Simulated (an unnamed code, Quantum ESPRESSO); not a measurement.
# honeycomb ZnO, 1 layer: biaxial strain by an ASE script, part 2 of 2

How do the band edges of honeycomb ZnO, 1 layer move against the vacuum when the sheet is stretched?

Quantum ESPRESSO 7.5; plane-wave DFT, PBE, GBRV ultrasoft pseudopotentials; geometry by the unnamed code with PAW datasets.

So far: Set-up; Geometry from the unnamed code.

## 3. The script

Under ESM bc1 levels count from the vacuum, or from the mean of the two vacuum levels where the sheet has a dipole, so band edges at unlike strains can be compared.

Level of this step: plane-wave DFT, PBE, GBRV ultrasoft pseudopotentials (Quantum ESPRESSO 7.5).

run.py

```python
import json
import numpy as np
from ase import Atoms
from ase.calculators.espresso import Espresso, EspressoProfile

profile = EspressoProfile(command='mpirun -n 2 pw.x -nk 2', pseudo_dir='../pseudo')
pseudopotentials = {'O': 'o_pbe_v1.2.uspp.F.UPF', 'Zn': 'zn_pbe_v1.uspp.F.UPF'}
system = {'ecutwfc': 40, 'ecutrho': 200, 'occupations': 'smearing', 'smearing': 'fd', 'degauss': 0.002}


def calculator(name, kpts, **extra):
    data = dict(control=dict(tprnfor=True, verbosity='high', disk_io='none'),
                system=system | extra,
                electrons=dict(conv_thr=1e-09, mixing_beta=0.4, mixing_mode='plain',
                               electron_maxstep=100))
    return Espresso(profile=profile, directory=name, pseudopotentials=pseudopotentials, kpts=kpts, input_data=data)


def centre(atoms):
    z = atoms.positions[:, 2]
    atoms.positions[:, 2] -= (z.max() + z.min()) / 2  # ESM wants the slab about z = 0
    return atoms

sheet = Atoms(
    ['O', 'Zn'],
    scaled_positions=[
        [0.6666666667, 0.3333333333, 0.4999999245],
        [0.3333333333, 0.6666666667, 0.5000000755]],
    cell=[
        [3.277649085807, 0.000000000000, 0.000000000000],
        [-1.638824542904, 2.838527373000, 0.000000000000],
        [0.000000000000, 0.000000000000, 15.000000000000]],
    pbc=True)

rows = []
for strain in [-0.03, -0.015, 0.0, 0.015, 0.03]:
    atoms = sheet.copy()
    atoms.set_cell(sheet.cell.array * [[1 + strain], [1 + strain], [1]], scale_atoms=True)
    atoms = centre(atoms)
    atoms.calc = calculator(f's{strain:+.3f}', (12, 12, 1), assume_isolated='esm', esm_bc='bc1', nbnd=17)
    energy = atoms.get_potential_energy()
    levels = np.array([atoms.calc.get_eigenvalues(kpt=i) for i in range(len(atoms.calc.get_ibz_k_points()))])
    top, bottom = levels[:, 12].max(), levels[:, 13].min()
    direct = (levels[:, 13] - levels[:, 12]).min()
    rows.append([strain, energy, top, bottom, direct])
    print(f'strain {strain:+.3f}: E = {energy:.5f} eV, valence top {top:.3f}, conduction bottom {bottom:.3f}, '
          f'gap {bottom - top:.3f}, least direct gap {direct:.3f} eV')

x, energy, top, bottom, direct = np.array(rows).T
area = np.linalg.norm(np.cross(*sheet.cell[:2]))
stiffness = np.polyfit(x, energy, 2)[0] / area * 16.0218  # C11 + C12, heights clamped
print(f'valence and conduction edges move by {np.polyfit(x, top, 1)[0]:.2f} and {np.polyfit(x, bottom, 1)[0]:.2f} eV per unit biaxial strain')
print(f'C11 + C12 with clamped heights: {stiffness:.1f} N/m')
json.dump(dict(rows=rows, stiffness=stiffness), open('result.json', 'w'))
```

Launch:

```
$ OMP_NUM_THREADS=1 python run.py
```

What it wrote:

```text
strain -0.030: E = -6719.52081 eV, valence top -4.843, conduction bottom -3.158, gap 1.685, least direct gap 1.685 eV
strain -0.015: E = -6719.59111 eV, valence top -5.037, conduction bottom -3.339, gap 1.697, least direct gap 1.697 eV
strain +0.000: E = -6719.61640 eV, valence top -5.214, conduction bottom -3.519, gap 1.694, least direct gap 1.694 eV
strain +0.015: E = -6719.60308 eV, valence top -5.374, conduction bottom -3.698, gap 1.676, least direct gap 1.676 eV
strain +0.030: E = -6719.55652 eV, valence top -5.518, conduction bottom -3.873, gap 1.646, least direct gap 1.646 eV
valence and conduction edges move by -11.26 and -11.92 eV per unit biaxial strain
C11 + C12 with clamped heights: 148.9 N/m
```

The input that ASE wrote for the first run, and its log:

```
&CONTROL
   verbosity        = 'high'
   tprnfor          = .true.
   disk_io          = 'none'
   pseudo_dir       = '../pseudo'
/
&SYSTEM
   nbnd             = 17
   ecutwfc          = 40
   ecutrho          = 200
   occupations      = 'smearing'
   degauss          = 0.002
   smearing         = 'fd'
   assume_isolated  = 'esm'
   esm_bc           = 'bc1'
   ntyp             = 2
   nat              = 2
   ibrav            = 0
/
&ELECTRONS
   electron_maxstep = 100
   conv_thr         = 1e-09
   mixing_mode      = 'plain'
   mixing_beta      = 0.4
/
&IONS
/
&CELL
/
&FCP
/
&RISM
/
ATOMIC_SPECIES
O 15.999 o_pbe_v1.2.uspp.F.UPF
Zn 65.38 zn_pbe_v1.uspp.F.UPF

K_POINTS automatic
12 12 1  0 0 0

CELL_PARAMETERS angstrom
3.17931961323279 0.00000000000000 0.00000000000000
-1.58965980661688 2.75337155181000 0.00000000000000
0.00000000000000 0.00000000000000 15.00000000000000

ATOMIC_POSITIONS angstrom
O 1.5896598068 0.9177905172 -0.0000011325  
Zn -0.0000000002 1.8355810346 0.0000011325
```

```text
Program PWSCF v.7.5 starts
[citation notice left out]

     Parallel version (MPI & OpenMP), running on       2 processor cores
     Number of MPI processes:                 2
     Threads/MPI process:                     1

     MPI processes distributed on     1 nodes
[... 1 line left out ...]

Warning: card &CELL ignored
Warning: card &FCP ignored
Warning: card &RISM ignored

     Current dimensions of program PWSCF are:
     Max number of different atomic species (ntypx) = 10
     Max number of k-points (npk) =  40000
     Max angular momentum in pseudopotentials (lmaxx) =  4
     Message from routine setup:
     using ibrav=0 with symmetry is DISCOURAGED, use correct ibrav instead

     K-points division:     npool     =       2
     Subspace diagonalization in iterative solution of the eigenvalue problem:
     a serial algorithm will be used

     G-vector sticks info
     --------------------
     sticks:   dense  smooth     PW     G-vecs:    dense   smooth      PW
     Sum         499     397    121                42397    30223    5223

     Using Slab Decomposition

     bravais-lattice index     =            0
     lattice parameter (alat)  =       6.0080  a.u.
     unit-cell volume          =     886.1084 (a.u.)^3
     number of atoms/cell      =            2
     number of atomic types    =            2
     number of electrons       =        26.00
     number of Kohn-Sham states=           17
     kinetic-energy cutoff     =      40.0000  Ry
     charge density cutoff     =     200.0000  Ry
     scf convergence threshold =      1.0E-09
     mixing beta               =       0.4000
     number of iterations used =            8  plain     mixing
     Exchange-correlation= SLA  PW   PBE  PBE
                           (   1   4   3   4   0   0   0)

     Effective Screening Medium Method
     =================================
     Boundary Conditions: Vacuum-Slab-Vacuum
     total charge in unit cell        =   0.0000
     grid points for fit at edges     =        4

[... 10 lines left out ...]
     PseudoPot. # 1 for O  read from file:
     ../pseudo/o_pbe_v1.2.uspp.F.UPF
     Pseudo is Ultrasoft + core correction, Zval =  6.0
     Generated by new atomic code, or converted to UPF format
     Using radial grid of  737 points,  5 beta functions with:
                l(1) =   0
                l(2) =   0
                l(3) =   1
                l(4) =   1
                l(5) =   2
     Q(r) pseudized with  8 coefficients,  rinner =    0.900   0.900   0.900
                                                       0.900   0.900

     PseudoPot. # 2 for Zn read from file:
     ../pseudo/zn_pbe_v1.uspp.F.UPF
     Pseudo is Ultrasoft, Zval = 20.0
     Generated by new atomic code, or converted to UPF format
     Using radial grid of  943 points,  6 beta functions with:
                l(1) =   0
                l(2) =   0
                l(3) =   1
[... 420 lines left out ...]
     estimated scf accuracy    <          5.7E-09 Ry

     iteration # 12     ecut=    40.00 Ry     beta= 0.40
[... 1 line left out ...]

[... 1 line left out ...]
------------------
[... 1 line left out ...]

     negative rho (up, down):  4.803E-04 0.000E+00

[... 1 line left out ...]

     End of self-consistent calculation

          k = 0.0000 0.0000 0.0000 (  3717 PWs)   bands (ev):

  -128.8145 -83.1587 -82.9299 -82.9299 -23.0181 -11.5875 -11.5875  -9.7973
    -9.7817  -9.7817  -8.0140  -4.8426  -4.8426  -3.1580  -0.7326  -0.4106
     1.2159

     occupation numbers
     1.0000   1.0000   1.0000   1.0000   1.0000   1.0000   1.0000   1.0000
     1.0000   1.0000   1.0000   1.0000   1.0000   0.0000   0.0000   0.0000
     0.0000

[... 144 lines left out ...]

     the Fermi energy is    -4.0837 ev

!    total energy              =    -493.87571375 Ry
     estimated scf accuracy    <          8.4E-10 Ry
     smearing contrib. (-TS)   =      -0.00000000 Ry
     internal energy E=F+TS    =    -493.87571375 Ry

     The total energy is F=E-TS. E is the sum of the following terms:
     one-electron contribution =    -148.69658173 Ry
     hartree contribution      =      71.79933137 Ry
     xc contribution           =     -49.60677835 Ry
     ewald contribution        =    -367.37168505 Ry

     convergence has been achieved in  12 iterations

     negative rho (up, down):  4.803E-04 0.000E+00

     Forces acting on atoms (cartesian axes, Ry/au):

     atom    1 type  1   force =     0.00000000    0.00000000    0.00000000
     atom    2 type  2   force =     0.00000000    0.00000000    0.00000000
     The non-local contrib.  to forces
     atom    1 type  1   force =     0.00000000    0.00000000    0.00000000
     atom    2 type  2   force =     0.00000000   -0.00000000    0.00000000
     The ionic contribution  to forces
     atom    1 type  1   force =    -0.00000001    0.00000000   -0.00010966
     atom    2 type  2   force =     0.00000001   -0.00000000    0.00010966
     The local contribution  to forces
     atom    1 type  1   force =    -0.00000001    0.00000000    0.00014710
     atom    2 type  2   force =     0.00000024   -0.00000007   -0.00155860
     The core correction contribution to forces
     atom    1 type  1   force =    -0.00000000    0.00000000    0.00000014
     atom    2 type  2   force =     0.00000000    0.00000000    0.00000000
     The Hubbard contrib.    to forces
     atom    1 type  1   force =     0.00000000    0.00000000    0.00000000
     atom    2 type  2   force =     0.00000000    0.00000000    0.00000000
     The SCF correction term to forces
     atom    1 type  1   force =    -0.00000000    0.00000000    0.00000000
     atom    2 type  2   force =    -0.00000000    0.00000000    0.00000000

     Total force =     0.000000     Total SCF correction =     0.000000
     Message from routine punch:
     Nothing written, as per user request (disk_io='none')

[... 1 line left out ...]

[... 1 line left out ...]

[... 1 line left out ...]

[... 3 lines left out ...]

[... 1 line left out ...]

[... 2 lines left out ...]

[... 1 line left out ...]

[... 1 line left out ...]

=------------------------------------------------------------------------------=
   JOB DONE.
=------------------------------------------------------------------------------=
```

Read from the output:

```
biaxial stiffness : 148.9 N/m
```

The band edge from the vacuum level by biaxial strain:

```csv
biaxial strain (%),valence top (eV),conduction bottom (eV)
-3.00,-4.84,-3.16
-1.50,-5.04,-3.34
0.00,-5.21,-3.52
1.50,-5.37,-3.70
3.00,-5.52,-3.87
```

Gap against biaxial strain:

```csv
biaxial strain (%),on the mesh (eV),least direct (eV)
-3.00,1.68,1.68
-1.50,1.70,1.70
0.00,1.69,1.69
1.50,1.68,1.68
3.00,1.65,1.65
```

The energy over the lowest by biaxial strain:

```csv
biaxial strain (%),energy over the lowest (meV)
-3.00,95.6
-1.50,25.3
0.00,0
1.50,13.3
3.00,59.9
```

## 4. Running the series: PBE, PseudoDojo norm-conserving

Level of this step: plane-wave DFT, PBE, PseudoDojo norm-conserving pseudopotentials (Quantum ESPRESSO 7.5).

run.py is the input of step 3 with these lines changed:

```diff
@@ -6,4 +6,4 @@
 profile = EspressoProfile(command='mpirun -n 2 pw.x -nk 2', pseudo_dir='../pseudo')
-pseudopotentials = {'O': 'o_pbe_v1.2.uspp.F.UPF', 'Zn': 'zn_pbe_v1.uspp.F.UPF'}
-system = {'ecutwfc': 40, 'ecutrho': 200, 'occupations': 'smearing', 'smearing': 'fd', 'degauss': 0.002}
+pseudopotentials = {'O': 'O.dojo-sr-pbe-0.4.1-standard.upf', 'Zn': 'Zn.dojo-sr-pbe-0.4.1-standard.upf'}
+system = {'ecutwfc': 76, 'ecutrho': 304, 'occupations': 'smearing', 'smearing': 'fd', 'degauss': 0.002}
```

Launch:

```
$ OMP_NUM_THREADS=1 python run.py
```

What it wrote:

```text
strain -0.030: E = -6138.50369 eV, valence top -4.888, conduction bottom -3.148, gap 1.740, least direct gap 1.740 eV
strain -0.015: E = -6138.56676 eV, valence top -5.080, conduction bottom -3.331, gap 1.749, least direct gap 1.749 eV
strain +0.000: E = -6138.58542 eV, valence top -5.254, conduction bottom -3.513, gap 1.741, least direct gap 1.741 eV
strain +0.015: E = -6138.56581 eV, valence top -5.412, conduction bottom -3.693, gap 1.719, least direct gap 1.719 eV
strain +0.030: E = -6138.51346 eV, valence top -5.554, conduction bottom -3.869, gap 1.685, least direct gap 1.685 eV
valence and conduction edges move by -11.08 and -12.03 eV per unit biaxial strain
C11 + C12 with clamped heights: 147.1 N/m
```

Read from the output:

```
biaxial stiffness : 147.1 N/m
```

Table of band edge from the vacuum level by biaxial strain:

```csv
biaxial strain (%),valence top (eV),conduction bottom (eV)
-3.00,-4.89,-3.15
-1.50,-5.08,-3.33
0.00,-5.25,-3.51
1.50,-5.41,-3.69
3.00,-5.55,-3.87
```

Table of gap by biaxial strain:

```csv
biaxial strain (%),on the mesh (eV),least direct (eV)
-3.00,1.74,1.74
-1.50,1.75,1.75
0.00,1.74,1.74
1.50,1.72,1.72
3.00,1.68,1.68
```

The energy over the lowest by biaxial strain:

```csv
biaxial strain (%),energy over the lowest (meV)
-3.00,81.7
-1.50,18.7
0.00,0
1.50,19.6
3.00,72.0
```

## 5. The arithmetic

Under equal strain ε in the plane, E = A (C11 + C12) ε². From the points at ±1.5 %: d²E/dε² = (25.29 + 13.32 − 2 × 0.00) meV / 0.015² = 172 eV, and 172/(2 × 9.304 Å²) × 16.02 = 148 N/m.

## 6. Summary of results

| Item | Value |
| --- | --- |
| C11 + C12, heights clamped, PBE, GBRV ultrasoft | 149 N/m |
| gap on the mesh at zero strain, PBE, GBRV ultrasoft | 1.69 eV |
| valence top below the vacuum at zero strain, PBE, GBRV ultrasoft | 5.21 eV |
| shift of the valence top per unit biaxial strain, PBE, GBRV ultrasoft | -11.3 eV |
| shift of the conduction bottom per unit biaxial strain, PBE, GBRV ultrasoft | -11.9 eV |
| C11 + C12, heights clamped, PBE, PseudoDojo norm-conserving | 147 N/m |
| gap on the mesh at zero strain, PBE, PseudoDojo norm-conserving | 1.74 eV |
| valence top below the vacuum at zero strain, PBE, PseudoDojo norm-conserving | 5.25 eV |
| shift of the valence top per unit biaxial strain, PBE, PseudoDojo norm-conserving | -11.1 eV |
| shift of the conduction bottom per unit biaxial strain, PBE, PseudoDojo norm-conserving | -12.0 eV |

The sheet's biaxial stiffness comes to 149 N/m and its gap at zero strain to 1.69 eV (PBE, GBRV ultrasoft). From −3 % to +3 % the gap on the mesh goes from 1.68 to 1.65 eV; it is direct at every strain. Semilocal gaps are too small. A file of the PseudoDojo norm-conserving set has a known flaw or wants a higher cutoff, so those values deserve less trust.

[Logs are printed without paths, hosts, clocks, repeated set-up lines and the standing remarks that a program may print on its own settings, such as how far it seeks lower states.]

[Hosts, paths, dates, database ids (printed as entryN), source tags and the programs' standing remarks are cut or masked in the printed files.]

[Maps of the electrostatic potential energy from the unnamed code leave out the sawtooth potential of an applied field or a dipole correction, so their vacuum need not be flat; planar profiles and work functions include it.]
